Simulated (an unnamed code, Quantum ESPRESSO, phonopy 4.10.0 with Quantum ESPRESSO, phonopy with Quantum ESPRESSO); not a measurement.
# LiBe3 (Pm-3m): what a setting does to phonons from forces

Wanted: convergence of finite-displacement phonons of LiBe3 (Pm-3m).

Program: Quantum ESPRESSO 7.5. Level of theory: DFT LDA, plane waves, GBRV ultrasoft pseudopotentials (first level). Results are calculated unless marked as measured.

The structure was built from a prototype and need not be the compound's stable phase.

## (1) The structure

It takes space group Pm-3m (No. 221, cubic). The conventional cell has a = 3.509 Å, b = 3.509 Å, c = 3.509 Å, α = 90.00°, β = 90.00°, γ = 90.00°. Li has 12 Be at 2.48 Å nearest. Nearest to Be lie 4 Li at 2.48 Å and 8 Be at 2.48 Å. Farther neighbours are not listed.

## (2) A probe with smearing

A cheap run with smearing and empty bands tells whether the crystal has a gap, which sets the smearing width and the k meshes later on.

This step: DFT LDA, scalar-relativistic, plane waves, PAW; PAW set soft_1 (unnamed code).

The input, input.yaml:

```yaml
crystal:
  lattice:
    - [3.50882129, 0.0, 0.0]
    - [0.0, 3.50882129, 0.0]
    - [0.0, 0.0, 3.50882129]
  atoms:
    - { symbol: Li, position: [0.0, 0.0, 0.0] }
    - { symbol: Be, position: [0.0, 0.5, 0.5] }
    - { symbol: Be, position: [0.5, 0.0, 0.5] }
    - { symbol: Be, position: [0.5, 0.5, 0.0] }
kpoints:
  mp_grid: { grid: [6, 6, 6] }
hamiltonian:
  xc: lda
  pseudopotentials: { kind: paw, paw: { folder: soft_1 }, xc_functional: pbe }
scf:
  occupations: { method: gaussian, width: 0.1 }
output:
  forces: true
  stress: true
  eigenvalues: true
```

Command:

```bash
> dft run input.yaml --threads 4 --pin off --max-ram 9216MiB --backend cpu --events-out ev --progress --plain --runs-dir out
```

Numbers of over 12 decimals in the logs are rounded to 6 here.

The program printed:

```text
Engine: dft, aarch64-unknown-linux-gnu
Pseudopotentials: kind: paw
Pseudopotential: Li, paw, valence charge 3, recommended cutoff 420 eV (normal), soft_1/Li.paw
Pseudopotential: Be, paw, valence charge 2, recommended cutoff 420 eV (normal), soft_1/Be.paw
Functional definition: SPW92
  exchange = slater_x
  correlation = pw_c
Crystal: 4 atoms, lattice volume = 43.200 Å³
Basis set: ecut = 420 eV, 847 PW (Γ)
Bands: 9, of which v1, the nominal top of the filled ones, is band 5 counted from 1 (4 counted from 0)
Symmetry: 48 space group operations
Space group: Pm-3m (ITA 221), of the structure as read, at distance tolerance 3.5e-5 Å
k-points: 20 of 216
Non-local potential: Li, projectors of the file, l = 0: 3, l = 1: 2, l = 2: 1
Non-local potential: Be, projectors of the file, l = 0: 2, l = 1: 2, l = 2: 1
PAW form: soft (Blöchl's): semilocal exchange-correlation on the pseudo side does not see the compensation charge
[...]
Σ components = -465.002232   (vs F -465.002232, Δ=0.00e0)
--- Forces (eV/Å), atoms counted from 1 ---
  atom   1  Li    -0.00000000     0.00000000     0.00000000
  atom   2  Be     0.00000000     0.00000000     0.00000000
  atom   3  Be    -0.00000000    -0.00000000    -0.00000000
  atom   4  Be    -0.00000000    -0.00000000     0.00000000
  max |Σ_I F_I| component: 4.68e-31 eV/Å
--- Stress (GPa, compression-positive) ---
      -13.854661       0.000000       0.000000
        0.000000     -13.854661      -0.000000
        0.000000      -0.000000     -13.854661
  P = ⅓ Tr σ = -13.8547 GPa (-138.547 kbar)
--- Band table (eV; the first three rows and the last of 20) ---
  k-point 0: bands = ["-39.5020", "-3.6694", "3.8862", "3.8862", "3.8862", "8.3658", "8.3658", "10.7630", "12.6975"]
  k-point 1: bands = ["-39.5015", "-3.4305", "2.5168", "4.2018", "4.2018", "8.3598", "9.1898", "11.5119", "11.5119"]
  k-point 2: bands = ["-39.5005", "-2.7304", "0.4851", "5.1249", "5.1249", "8.3473", "9.0976", "9.0976", "9.1844"]
  k-point 19: bands = ["-39.4961", "1.1450", "2.1244", "2.1244", "2.1244", "4.7682", "4.7682", "4.7682", "9.9276"]
[key lines of the parts left out:]
SCF converged after 5 iterations
Free energy (F): -465.002232 eV
Fermi energy:    4.223988 eV
```

It took 0.81 s on 4 threads of Arm Neoverse V1, shared host; peak memory 0.26 GiB; 1.2 s of CPU time.

Worked out from the results:

- pressure: -13.85 GPa
- volume per atom: 10.80 Å³
- gap on the k-mesh: 0 eV

No gap opens on this mesh, so smearing is kept; the start stands at -14 GPa.

## (3) The level's own cell, Quantum ESPRESSO LDA

A level has its own equilibrium cell, which is sought here. Plane waves with GBRV ultrasoft potentials: the basis doesn't move with the atoms and converges with the cutoff.

This step: DFT LDA, plane waves, GBRV ultrasoft pseudopotentials (Quantum ESPRESSO 7.5).

The input, relax.py:

```python
import os
import numpy as np
from ase.io import read, write
from ase.calculators.espresso import Espresso, EspressoProfile
from ase.constraints import FixSymmetry
from ase.optimize import BFGS
from ase.filters import FrechetCellFilter

def calculator(label):
    return Espresso(profile=EspressoProfile(command='mpirun -n 4 pw.x -nk 4', pseudo_dir=os.path.abspath('pseudo')), directory=label,
                    pseudopotentials={'Li': 'Li.upf', 'Be': 'Be.upf'}, kpts=(12, 12, 12),
                    input_data=dict(ecutwfc=61.0, ecutrho=366.0, occupations='smearing', smearing='fd', degauss=0.00735, conv_thr=1e-10,
                                    mixing_beta=0.7, electron_maxstep=200, tprnfor=True, tstress=True, disk_io='none'))

atoms = read('POSCAR')
atoms.set_constraint(FixSymmetry(atoms, symprec=1e-3))
atoms.calc = calculator('relax')
opt = BFGS(FrechetCellFilter(atoms), trajectory='relax.traj')
if not opt.run(fmax=0.002, steps=80):
    raise RuntimeError('relaxation not converged')
print('cell', atoms.cell.cellpar().round(4), 'volume per atom', round(atoms.get_volume() / len(atoms), 4))
```

The input, POSCAR:

```
Li Be
 1.0000000000000000
     3.5088212900000002    0.0000000000000000    0.0000000000000000
     0.0000000000000000    3.5088212900000002    0.0000000000000000
     0.0000000000000000    0.0000000000000000    3.5088212900000002
 Li  Be 
   1   3
Direct
  0.0000000000000000  0.0000000000000000  0.0000000000000000
  0.0000000000000000  0.5000000000000000  0.5000000000000000
  0.5000000000000000  0.0000000000000000  0.5000000000000000
  0.5000000000000000  0.5000000000000000  0.0000000000000000
```

Command:

```bash
> python relax.py
```

The program printed:

```text
[clock times left out]
Step          Energy          fmax
BFGS:    0    -1335.803478        0.921811
BFGS:    1    -1335.839203        0.887144
BFGS:    2    -1336.198392        0.287984
BFGS:    3    -1336.233072        0.051504
BFGS:    4    -1336.234209        0.002297
BFGS:    5    -1336.234210        0.000016
cell [ 3.2591  3.2591  3.2591 90.     90.     90.    ] volume per atom 8.6542
```

Hardware: 4 MPI ranks.

Relaxation path:

```
step  energy less that of the first step (eV)  volume (Å³)
   1                                   0.0000        43.20
   2                                  -0.0357        42.78
   3                                  -0.3949        36.82
   4                                  -0.4296        34.26
   5                                  -0.4307        34.63
   6                                  -0.4307        34.62
```

```
conventional cell, symmetrised  before  after   change
                         a (Å)   3.509  3.259   -7.1 %
                         b (Å)   3.509  3.259   -7.1 %
                         c (Å)   3.509  3.259   -7.1 %
              volume (Å³/atom)   10.80   8.65  -19.9 %
```

The relaxed structure:

```xyz
4
Lattice="3.2591 0.0000 0.0000 0.0000 3.2591 0.0000 0.0000 0.0000 3.2591" Properties=species:S:1:pos:R:3 pbc="T T T"
Li    0.0000    0.0000    0.0000
Be    0.0000    1.6295    1.6295
Be    1.6295    0.0000    1.6295
Be    1.6295    1.6295    0.0000
```

Worked out from the results:

| Property | Result |
| --- | --- |
| volume per atom | 8.654 Å³ |

The cutoff is raised for this step, since the stress converges more slowly than the forces and a low one would shrink the cell.

## (4) Displaced cells, k mesh 16×16×16

At the zone centre all cells move alike, so single atoms of the unit cell are moved, by 0.02 Å along the few directions that symmetry leaves unlike.

The input, forces.py:

```python
import os
import numpy as np
from ase.io import read, write
from ase.calculators.espresso import Espresso, EspressoProfile
from glob import glob

def calculator(label):
    return Espresso(profile=EspressoProfile(command='mpirun -n 4 pw.x -nk 4', pseudo_dir=os.path.abspath('pseudo')), directory=label,
                    pseudopotentials={'Li': 'Li.upf', 'Be': 'Be.upf'}, kpts=(16, 16, 16),
                    input_data=dict(ecutwfc=45.0, ecutrho=270.0, occupations='smearing', smearing='fd', degauss=0.00735, conv_thr=1e-10,
                                    mixing_beta=0.7, electron_maxstep=200, tprnfor=True, tstress=False, disk_io='none'))

forces = []
for name in sorted(glob('POSCAR-*')):
    atoms = read(name, format='vasp')
    atoms.calc = calculator(name.replace('POSCAR', 'disp'))
    forces.append(atoms.get_forces())
    print(name, 'energy', round(atoms.get_potential_energy(), 6), 'eV  largest force', round(float(abs(forces[-1]).max()), 5), 'eV/A', flush=True)
np.save('forces.npy', np.array(forces))
```

The input, POSCAR:

```
Li Be
 1.0000000000000000
     3.2590830999999980    0.0000000000000000    0.0000000000000000
     0.0000000000000000    3.2590830999999980    0.0000000000000000
     0.0000000000000000    0.0000000000000000    3.2590830999999980
 Li  Be 
   1   3
Direct
  0.0000000000000000  0.0000000000000000  0.0000000000000000
  0.0000000000000000  0.5000000000000000  0.5000000000000000
  0.5000000000000000  0.0000000000000000  0.5000000000000000
  0.5000000000000000  0.5000000000000000  0.0000000000000000
```

The input, displace.py:

```python
import phonopy
from phonopy.interface.calculator import read_crystal_structure, write_supercells_with_displacements

cell, info = read_crystal_structure('POSCAR', interface_mode='vasp')
ph = phonopy.Phonopy(cell, supercell_matrix=[1, 1, 1], primitive_matrix='P')
ph.generate_displacements(distance=0.02)
write_supercells_with_displacements('vasp', ph.supercell, ph.supercells_with_displacements)
ph.save('phonopy_disp.yaml')
print(len(ph.supercells_with_displacements), 'displaced supercells of', len(ph.supercell), 'atoms')
```

Command:

```bash
> python displace.py
> python forces.py
```

The program printed:

```text
POSCAR-001 energy -1336.229478 eV  largest force 0.17251 eV/A
POSCAR-002 energy -1336.229876 eV  largest force 0.10993 eV/A
```

The largest force components lie between 0.11 and 0.17 eV/Å. The forces are taken at 45 Ry, well under the cutoff of the relaxation, so they carry a larger basis error.

## (5) From forces to phonons, k mesh 16×16×16

Forces over shifts give the constants, symmetry fills in the rest, and the drift of the forces is removed so that the acoustic modes vanish at Γ.

The input, phonons.py:

```python
import numpy as np
import phonopy

ph = phonopy.load('phonopy_disp.yaml', produce_fc=False, is_nac=False)
f = np.load('forces.npy')
ph.forces = f - f.mean(axis=1, keepdims=True)
ph.produce_force_constants()
ph.symmetrize_force_constants()
ph.run_qpoints([[0, 0, 0]])
print('THz', np.round(ph.qpoints.frequencies[0], 3))
ph.set_irreps([0, 0, 0], degeneracy_tolerance=0.05)
ph.show_irreps()
```

Command:

```bash
> python phonons.py
```

The program printed:

```text
THz [ 0.     0.     0.    14.29  14.29  14.29  16.253 16.253 16.253 20.186
 20.186 20.186]

-------------------------------
  Irreducible representations
-------------------------------
q-point: [0. 0. 0.]
Point group: m-3m
Point group at q-point: m-3m

Original rotation matrices:

     1         2         3         4         5         6
 --------  --------  --------  --------  --------  --------
  1  0  0  -1  0  0   0 -1  0   0  1  0  -1  0  0   1  0  0
  0  1  0   0 -1  0   1  0  0  -1  0  0   0 -1  0   0  1  0
  0  0  1   0  0 -1   0  0  1   0  0 -1   0  0  1   0  0 -1

     7         8         9        10        11        12
 --------  --------  --------  --------  --------  --------
  0  1  0   0 -1  0   1  0  0  -1  0  0   0 -1  0   0  1  0
 -1  0  0   1  0  0   0 -1  0   0  1  0  -1  0  0   1  0  0
  0  0  1   0  0 -1   0  0 -1   0  0  1   0  0 -1   0  0  1

    13        14        15        16        17        18
 --------  --------  --------  --------  --------  --------
 -1  0  0   1  0  0   0  1  0   0 -1  0   0  0  1   0  0 -1
  0  1  0   0 -1  0   1  0  0  -1  0  0   1  0  0  -1  0  0
  0  0 -1   0  0  1   0  0 -1   0  0  1   0  1  0   0 -1  0

    19        20        21        22        23        24
 --------  --------  --------  --------  --------  --------
  0  0  1   0  0 -1   0  0  1   0  0 -1   0  0  1   0  0 -1
  0 -1  0   0  1  0  -1  0  0   1  0  0   0  1  0   0 -1  0
  1  0  0  -1  0  0   0 -1  0   0  1  0  -1  0  0   1  0  0

    25        26        27        28        29        30
 --------  --------  --------  --------  --------  --------
  0  0 -1   0  0  1   0  0 -1   0  0  1   0  0 -1   0  0  1
  1  0  0  -1  0  0   0 -1  0   0  1  0  -1  0  0   1  0  0
  0 -1  0   0  1  0  -1  0  0   1  0  0   0  1  0   0 -1  0

    31        32        33        34        35        36
 --------  --------  --------  --------  --------  --------
  0  0 -1   0  0  1   0  1  0   0 -1  0   1  0  0  -1  0  0
[...]
37        38        39        40        41        42
 --------  --------  --------  --------  --------  --------
[...]
43        44        45        46        47        48
 --------  --------  --------  --------  --------  --------
[...]
Transformation matrix:

 1.000  0.000  0.000
 0.000  1.000  0.000
 0.000  0.000  1.000

Rotation matrices after transformation matrix:

     E         i        C4        S4       C4^2       sgh
 --------  --------  --------  --------  --------  --------
[...]
C4        S4       C4^2       sgh       C2        sgd
 --------  --------  --------  --------  --------  --------
[...]
C4^2       sgh       C2        sgd       C3        S6
 --------  --------  --------  --------  --------  --------
[...]
C2        sgd       C3        S6        C4        S4
 --------  --------  --------  --------  --------  --------
[...]
C3        S6        C2        sgd       C3        S6
 --------  --------  --------  --------  --------  --------
[...]
C4        S4        C3        S6        C4        S4
 --------  --------  --------  --------  --------  --------
[...]
0  1  0   0 -1  0   0  0  1   0  0 -1   0  0  1   0  0 -1
  1  0  0  -1  0  0   1  0  0  -1  0  0   0 -1  0   0  1  0

    C3        S6        C2        sgd       C3        S6
 --------  --------  --------  --------  --------  --------
  0 -1  0   0  1  0  -1  0  0   1  0  0   0 -1  0   0  1  0
  0  0  1   0  0 -1   0  0  1   0  0 -1   0  0 -1   0  0  1
 -1  0  0   1  0  0   0  1  0   0 -1  0   1  0  0  -1  0  0

    C2        sgd       C3        S6        C4        S4
 --------  --------  --------  --------  --------  --------
 -1  0  0   1  0  0   0  1  0   0 -1  0   1  0  0  -1  0  0
  0  0 -1   0  0  1   0  0 -1   0  0  1   0  0 -1   0  0  1
  0 -1  0   0  1  0  -1  0  0   1  0  0   0  1  0   0 -1  0

Character table:

  1 (  -0.000): T1u
    ( 3,   0.0) ( 3, 180.0) ( 1,   0.0) ( 1, 180.0) ( 1, 180.0) ( 1,   0.0)
    ( 1,   0.0) ( 1, 180.0) ( 1, 180.0) ( 1,   0.0) ( 1, 180.0) ( 1,   0.0)
    ( 1, 180.0) ( 1,   0.0) ( 1, 180.0) ( 1,   0.0) ( 0,   0.0) ( 0,   0.0)
    ( 1, 180.0) ( 1,   0.0) ( 0,   0.0) ( 0,   0.0) ( 1,   0.0) ( 1, 180.0)
    ( 0,   0.0) ( 0,   0.0) ( 1, 180.0) ( 1,   0.0) ( 0,   0.0) ( 0,   0.0)
    ( 1,   0.0) ( 1, 180.0) ( 0,   0.0) ( 0,   0.0) ( 1,   0.0) ( 1, 180.0)
    ( 0,   0.0) ( 0,   0.0) ( 1, 180.0) ( 1,   0.0) ( 0,   0.0) ( 0,   0.0)
    ( 1, 180.0) ( 1,   0.0) ( 0,   0.0) ( 0,   0.0) ( 1,   0.0) ( 1, 180.0)

  4 (  14.290): T1u
    ( 3,   0.0) ( 3, 180.0) ( 1,   0.0) ( 1, 180.0) ( 1, 180.0) ( 1,   0.0)
    ( 1,   0.0) ( 1, 180.0) ( 1, 180.0) ( 1,   0.0) ( 1, 180.0) ( 1,   0.0)
    ( 1, 180.0) ( 1,   0.0) ( 1, 180.0) ( 1,   0.0) ( 0,   0.0) ( 0,   0.0)
    ( 1, 180.0) ( 1,   0.0) ( 0,   0.0) ( 0,   0.0) ( 1,   0.0) ( 1, 180.0)
    ( 0,   0.0) ( 0,   0.0) ( 1, 180.0) ( 1,   0.0) ( 0,   0.0) ( 0,   0.0)
    ( 1,   0.0) ( 1, 180.0) ( 0,   0.0) ( 0,   0.0) ( 1,   0.0) ( 1, 180.0)
    ( 0,   0.0) ( 0,   0.0) ( 1, 180.0) ( 1,   0.0) ( 0,   0.0) ( 0,   0.0)
    ( 1, 180.0) ( 1,   0.0) ( 0,   0.0) ( 0,   0.0) ( 1,   0.0) ( 1, 180.0)

  7 (  16.253): T2u
[...]
10 (  20.186): T1u
    ( 3,   0.0) ( 3, 180.0) ( 1,   0.0) ( 1, 180.0) ( 1, 180.0) ( 1,   0.0)
    ( 1,   0.0) ( 1, 180.0) ( 1, 180.0) ( 1,   0.0) ( 1, 180.0) ( 1,   0.0)
    ( 1, 180.0) ( 1,   0.0) ( 1, 180.0) ( 1,   0.0) ( 0,   0.0) ( 0,   0.0)
    ( 1, 180.0) ( 1,   0.0) ( 0,   0.0) ( 0,   0.0) ( 1,   0.0) ( 1, 180.0)
    ( 0,   0.0) ( 0,   0.0) ( 1, 180.0) ( 1,   0.0) ( 0,   0.0) ( 0,   0.0)
    ( 1,   0.0) ( 1, 180.0) ( 0,   0.0) ( 0,   0.0) ( 1,   0.0) ( 1, 180.0)
    ( 0,   0.0) ( 0,   0.0) ( 1, 180.0) ( 1,   0.0) ( 0,   0.0) ( 0,   0.0)
    ( 1, 180.0) ( 1,   0.0) ( 0,   0.0) ( 0,   0.0) ( 1,   0.0) ( 1, 180.0)
```

Numbers from this step:

```
highest optical zone-centre mode (no LO-TO term) : 673.3 cm⁻¹
lowest optical zone-centre mode                  : 476.7 cm⁻¹
```

No LO-TO term; unit eigenvectors of the mass-weighted matrix. Modes at Γ, with each element's share of the kinetic energy:

```
mode  frequency (cm⁻¹)  symmetry  Li %  Be %
   1               0.0       T1u    20    80
   2               0.0       T1u    20    80
   3               0.0       T1u    20    80
   4             476.7       T1u    10    90
   5             476.7       T1u    10    90
   6             476.7       T1u    10    90
   7             542.1       T2u     0   100
   8             542.1       T2u     0   100
   9             542.1       T2u     0   100
  10             673.3       T1u    70    30
  11             673.3       T1u    70    30
  12             673.3       T1u    70    30
```

Displacements in mode 4 (476.7 cm⁻¹), the largest set to 1:
```
Li1  0.00 -0.42  0.18
Be2  0.01 -0.34  0.15
Be3  0.00  1.00  0.15
Be4  0.00 -0.34 -0.43
```

Displacements in mode 10 (673.3 cm⁻¹), the largest set to 1:
```
Li1  1.00 -0.70  0.20
Be2  0.05  0.29 -0.08
Be3 -0.41 -0.03 -0.08
Be4 -0.41  0.29  0.01
```

The lowest optical mode at Γ lies at 477 cm⁻¹.

## (6) Displaced cells, k mesh 5×5×5

Forces are sums over the zone, so the k mesh is scanned at a fixed cell.

Changes to forces.py since step 4:

```diff
@@ -8,3 +8,3 @@
     return Espresso(profile=EspressoProfile(command='mpirun -n 4 pw.x -nk 4', pseudo_dir=os.path.abspath('pseudo')), directory=label,
-                    pseudopotentials={'Li': 'Li.upf', 'Be': 'Be.upf'}, kpts=(16, 16, 16),
+                    pseudopotentials={'Li': 'Li.upf', 'Be': 'Be.upf'}, kpts=(5, 5, 5),
                     input_data=dict(ecutwfc=45.0, ecutrho=270.0, occupations='smearing', smearing='fd', degauss=0.00735, conv_thr=1e-10,
```

POSCAR is that of step 4.

displace.py is that of step 4.

Command:

```bash
> python displace.py
> python forces.py
```

The program printed:

```text
POSCAR-001 energy -1336.319033 eV  largest force 0.17144 eV/A
POSCAR-002 energy -1336.319462 eV  largest force 0.10774 eV/A
```

The largest force components lie between 0.11 and 0.17 eV/Å.

## (7) From forces to phonons, k mesh 5×5×5

phonons.py is that of step 5.

Command:

```bash
> python phonons.py
```

The program printed:

```text
THz [-0.     0.     0.    13.956 13.956 13.956 16.135 16.135 16.135 20.081
 20.081 20.081]

-------------------------------
  Irreducible representations
-------------------------------
q-point: [0. 0. 0.]
Point group: m-3m
Point group at q-point: m-3m

Original rotation matrices:

     1         2         3         4         5         6
 --------  --------  --------  --------  --------  --------
  1  0  0  -1  0  0   0 -1  0   0  1  0  -1  0  0   1  0  0
  0  1  0   0 -1  0   1  0  0  -1  0  0   0 -1  0   0  1  0
  0  0  1   0  0 -1   0  0  1   0  0 -1   0  0  1   0  0 -1

     7         8         9        10        11        12
 --------  --------  --------  --------  --------  --------
[...]
13        14        15        16        17        18
 --------  --------  --------  --------  --------  --------
[...]
37        38        39        40        41        42
[...]
43        44        45        46        47        48
[...]
Transformation matrix:

 1.000  0.000  0.000
 0.000  1.000  0.000
 0.000  0.000  1.000
[...]
C4^2       sgh       C2        sgd       C3        S6
[...]
C2        sgd       C3        S6        C4        S4
[...]
C3        S6        C2        sgd       C3        S6
[...]
C4        S4        C3        S6        C4        S4
[...]
C3        S6        C2        sgd       C3        S6
 --------  --------  --------  --------  --------  --------
[...]
C2        sgd       C3        S6        C4        S4
 --------  --------  --------  --------  --------  --------
[...]
0  0 -1   0  0  1   0  0 -1   0  0  1   0  0 -1   0  0  1
  0 -1  0   0  1  0  -1  0  0   1  0  0   0  1  0   0 -1  0

Character table:

  1 (  -0.000): T1u
    ( 3,   0.0) ( 3, 180.0) ( 1,   0.0) ( 1, 180.0) ( 1, 180.0) ( 1,   0.0)
    ( 1,   0.0) ( 1, 180.0) ( 1, 180.0) ( 1,   0.0) ( 1, 180.0) ( 1,   0.0)
    ( 1, 180.0) ( 1,   0.0) ( 1, 180.0) ( 1,   0.0) ( 0,   0.0) ( 0,   0.0)
[...]
4 (  13.956): T1u
[...]
7 (  16.135): T2u
[...]
10 (  20.081): T1u
[...]
( 0,   0.0) ( 0,   0.0) ( 1, 180.0) ( 1,   0.0) ( 0,   0.0) ( 0,   0.0)
    ( 1, 180.0) ( 1,   0.0) ( 0,   0.0) ( 0,   0.0) ( 1,   0.0) ( 1, 180.0)
```

The highest optical mode goes from 673 cm⁻¹ in the first run to 670 cm⁻¹ in the same cell.

(Continued in part 2 of 3.)

[Host names and launcher messages were left out of these logs when they were recorded.]

[Logs are printed without paths, hosts, clocks, repeated set-up lines and the standing remarks that a program may print on its own settings, such as how far it seeks lower states.]

[Hosts, paths, dates, database ids (printed as entryN), source tags and the programs' standing remarks are cut or masked in the printed files.]
